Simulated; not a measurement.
# Scatterers in a linear Tl chain, part 7 of 7

Wanted: T(E), conductance and thermopower of the chain with each of a few defects.

DFT PBE, plane waves, PAW; relaxation of a chain's period (the session's first sound run).

So far, conductance of the junction (G₀): step 5 (the open system, 14 atoms, spin none, defect HH set into the chain) 0.723; step 8 (transmission, 12 atoms, spin none, defect two Tl replaced by S, 2 periods apart) 0.363; step 11 (transmission, 13 atoms, spin collinear, defect O set into the chain) 0.264.

**13. The same system on other settings**

This step: DFT PBE, plane waves, PAW; transmission of a junction in a chain; changed: output.transmission.temperature = 600.0, output.transmission.reduced_basis = false.

System of this step: linear Tl chain, HH set into the chain. The cell holds 14 atoms: 12 Tl and 2 H. Cell: a = 7.500 Å, b = 7.500 Å, c = 37.820 Å, α = 90.0°, β = 90.0°, γ = 90.0°. Regions: held atoms, 7 atoms (7 Tl); free atoms, 7 atoms (5 Tl and 2 H). Vacuum lies along a and b. The structure's axis is c.

The atoms of the transmission run (HH set into the chain) are kept and the input is varied, to see whether the result depends on it. The ELF is not written this time.

The input, input.yaml:

```yaml
crystal:
  lattice:
    - [7.5, 0.0, 0.0]
    - [0.0, 7.5, 0.0]
    - [0.0, 0.0, 37.81981719]
  atoms:
    - { symbol: Tl, position: [0.5, 0.5, 0.0] }
    - { symbol: Tl, position: [0.5, 0.5, 0.080034798] }
    - { symbol: Tl, position: [0.5, 0.5, 0.160069596] }
    - { symbol: Tl, position: [0.5, 0.5, 0.240104394] }
    - { symbol: Tl, position: [0.5, 0.5, 0.3147813222] }
    - { symbol: Tl, position: [0.5, 0.5, 0.3887301558] }
    - { symbol: Tl, position: [0.5, 0.5, 0.4650221496] }
    - { symbol: Tl, position: [0.5, 0.5, 0.6091490378] }
    - { symbol: Tl, position: [0.5, 0.5, 0.6854048577] }
    - { symbol: Tl, position: [0.5, 0.5, 0.759895606] }
    - { symbol: Tl, position: [0.5, 0.5, 0.839930404] }
    - { symbol: Tl, position: [0.5, 0.5, 0.919965202] }
    - { symbol: H, position: [0.5, 0.5, 0.5268876547] }
    - { symbol: H, position: [0.5, 0.5, 0.5473397239] }
kpoints:
  mp_grid: { grid: [1, 1, 4] }
scf:
  occupations: { method: fermi_dirac, width: 0.05 }
hamiltonian:
  xc: pbe
output:
  transmission:
    e_range: [-2, 2]
    de: 0.035
    kmesh: [1, 1]
    reduced_basis: false
    leads: [[11, 0]]
    temperature: 600.0
  dos: { projected: true, e_range: [-4, 3] }
  write_potential: true
  write_density: true
  volumetric_format: npy
```

Started as:

```bash
$ dft run input.yaml --threads 4 --pin off --max-ram 8192MiB --backend cpu --events-out ev --progress --plain --runs-dir out
```

Numbers of over 12 decimals in the logs are rounded to 6 here.

Output:

```text
[...]
Crystal: 14 atoms, lattice volume = 2127.365 Å³
Basis set: ecut = 420 eV, 41647 PW (Γ)
Bands: 95, of which v1, the nominal top of the filled ones, is band 79 counted from 1 (78 counted from 0)
Symmetry: 8 space group operations
[...]
k-points: 3 of 4 (time reversal used)
[...]
SCF iter   1: F=—  HF=-137348.268270 eV  |F-HF|=—  |Δ(HF+E_count)|=         —  Δρ=2.76e-3  dr2=4.81e0  ethr=1.77e-3  ⟨swp⟩=5.3  Hψ=922  notcnv=0
[...]
SCF iter  14: F=-137348.052572 eV  HF=-137348.052572 eV  |F-HF|=3.38e-8  |Δ(HF+E_count)|=   2.11e-8  Δρ=8.79e-7  dr2=6.10e-8  ethr=6.33e-11  ⟨swp⟩=1.3  Hψ=864  notcnv=0
SCF 1 converged in 14 iterations: F = -137348.052572 eV  dr2 = 6.10e-8
[...]
transmission: 8 of 58 steps passed
transmission: 12 of 58 steps passed
[...]
transmission: 58 of 58 steps passed
[...]
SCF converged after 14 iterations
Free energy (F): -137348.052572 eV
[...]
Internal energy: -137347.772292 eV  (E = F + TS)
E sigma→0 (E₀):  -137347.912432 eV
Entropy (-TS):   -0.280280 eV (-20.020 meV/atom)
Fermi energy:    -0.805831 eV
[...]
--- Band table (eV) ---
  k-point 0: bands = [... 75 lower, -0.9418, -0.9418, -0.8605, -0.8605, -0.7697, -0.7697, -0.5199, -0.5199, ... 12 higher]
  k-point 1: bands = [... 75 lower, -0.9388, -0.9388, -0.8713, -0.8713, -0.7552, -0.7552, -0.5369, -0.5369, ... 12 higher]
  k-point 2: bands = [... 75 lower, -0.9351, -0.9351, -0.8811, -0.8811, -0.7413, -0.7413, -0.6651, -0.5535, ... 12 higher]
--- Transmission ---
  basis      : 497 plane waves across, 58 finite elements along
  points     : 1, standing for a mesh of 1 x 1
[...]
filled         : 18.4 meV over the level at which it is neutral
    channels       : 3.000000e0 a spin
[...]
junction   : crystal 0 to crystal 0, 1.51 to 36.31 Å
    transmission   : 7.384477e-1 a spin
    conductance    : 9.5091e13 S/m² at 600 K (9.5058e13 on every other energy)
[...]
resistance     : 8.0255e-3 Ω µm² beyond half of each lead's own
```

The job ended after 5.6 min (4 threads of Intel Xeon Platinum 8259CL at 2.50GHz (Skylake/Cascade Lake), shared host; peak memory 3.4 GiB).

Numbers from this step:

```
energy at zero smearing                                      : -137347.9124 eV
transmission at the energy nearest the Fermi level, one spin : 0.7384
step of the lead's Hamiltonian                               : 13.8 meV
conductance of the junction                                  : 0.6903 G₀
```

Transmission, one spin against energy, zero at the Fermi level:

```
energy (eV)  transmission, one spin
      -2.00                       0
      -1.90                       0
      -1.79                       0
      -1.69                       0
      -1.58                       0
      -1.48                       0
      -1.37                       0
      -1.23                  0.0352
      -1.12                   0.178
      -1.02                   0.314
      -0.92                   0.424
      -0.81                   0.501
      -0.70                   0.549
      -0.60                   0.573
      -0.49                   0.580
      -0.39                   0.576
      -0.28                   0.563
      -0.18                   0.545
      -0.07                   0.805
      -0.01                   0.738
       0.07                   0.631
       0.17                   0.564
       0.28                   0.541
       0.38                   0.536
       0.48                   0.539
       0.59                   0.541
       0.69                   0.540
       0.80                   0.537
       0.91                   0.535
       1.01                   0.534
       1.11                   0.534
       1.22                   0.536
       1.36                   0.541
       1.47                   0.544
       1.57                   0.543
       1.68                   0.534
       1.78                   0.506
       1.89                   0.431
       1.99                   0.187
```

The open channels of the lead, one spin by energy, zero at the Fermi level:

```
energy (eV)  open channels of the lead, one spin
     -1.300                                    0
     -1.195                                    1
     -1.090                                    1
     -0.985                                    1
     -0.915                                    1
     -0.810                                    1
     -0.705                                    1
     -0.600                                    1
     -0.495                                    1
     -0.390                                    1
     -0.285                                    1
     -0.215                                    1
     -0.110                                    3
     -0.005                                    3
      0.100                                    3
      0.205                                    3
      0.310                                    3
      0.415                                    3
      0.485                                    3
      0.590                                    3
      0.695                                    3
      0.800                                    3
      0.905                                    3
      1.010                                    3
      1.115                                    3
      1.185                                    3
      1.290                                    3
      1.395                                    3
      1.500                                    3
      1.605                                    3
      1.710                                    3
      1.815                                    3
      1.885                                    3
```

It took 5.6 min against 59 s for the run it varies, and the conductance is 0.690 G₀ against 0.723 G₀.

The two runs compared:

```
                                                    quantity  this run  the run it varies  difference
transmission at the energy nearest the Fermi level, one spin   0.73845            0.73842      2.7e-5
                            conductance of the junction (G₀)   0.69035            0.72273     -0.0324
```

**14. What came out**

| Quantity | Value |
| --- | --- |
| conductance of the perfect wire | 2.99 G₀ |
| conductance, HH set into the chain | 0.723 G₀ |
| thermopower, HH set into the chain | 10.2 μV/K |
| conductance, two Tl replaced by S, 2 periods apart | 0.363 G₀ |
| thermopower, two Tl replaced by S, 2 periods apart | 5.31 μV/K |
| conductance, O set into the chain | 0.264 G₀ |
| thermopower, O set into the chain | -10.8 μV/K |

In words: Summed over the computed window, 22 % of the lead's open channels pass the defect; the conductance at 300 K is 0.723 G₀. With HH set into the chain, 24 % of the conductance of that run's own lead (3.00 G₀) is left, so it blocks most of the current. With two Tl replaced by S, 2 periods apart, 12 % of the conductance of that run's own lead (2.96 G₀) is left, so it blocks most of the current. With O set into the chain, 13 % of the conductance of that run's own lead (2.03 G₀) is left, but 9 % of the perfect wire's own run (2.99 G₀): the two leads differ, so the share is not well defined. Transport is coherent and elastic here: the atoms are frozen, so scattering by vibrations plays no part. In 1 junction run the lead taken from the cell conducts 2.03 G₀ against 2.99 G₀ for the perfect chain's own run, a sign of another magnetic state or a shifted level there. The free region is short: held atoms still bear up to 0.6 eV/Å after a relaxation, and in that cell it isn't centred on the defect. Spin-orbit coupling is left out, which matters for the bands of heavy atoms. No search over magnetic orders was made; another may lie lower. In 1 run the program finds the step of the lead's Hamiltonian too large, so longer leads may change the transmission. One term of the program's error estimate for a conductance, of a junction or of the perfect wire, reaches 46 % in this session. The lead's cell of one atom keeps the chain straight and evenly spaced; a zigzag or dimerised form may lie lower.

[Logs are printed without paths, hosts, clocks, repeated set-up lines and the standing remarks that a program may print on its own settings, such as how far it seeks lower states.]

[Hosts, paths, dates, database ids (printed as entryN), source tags and the programs' standing remarks are cut or masked in the printed files.]
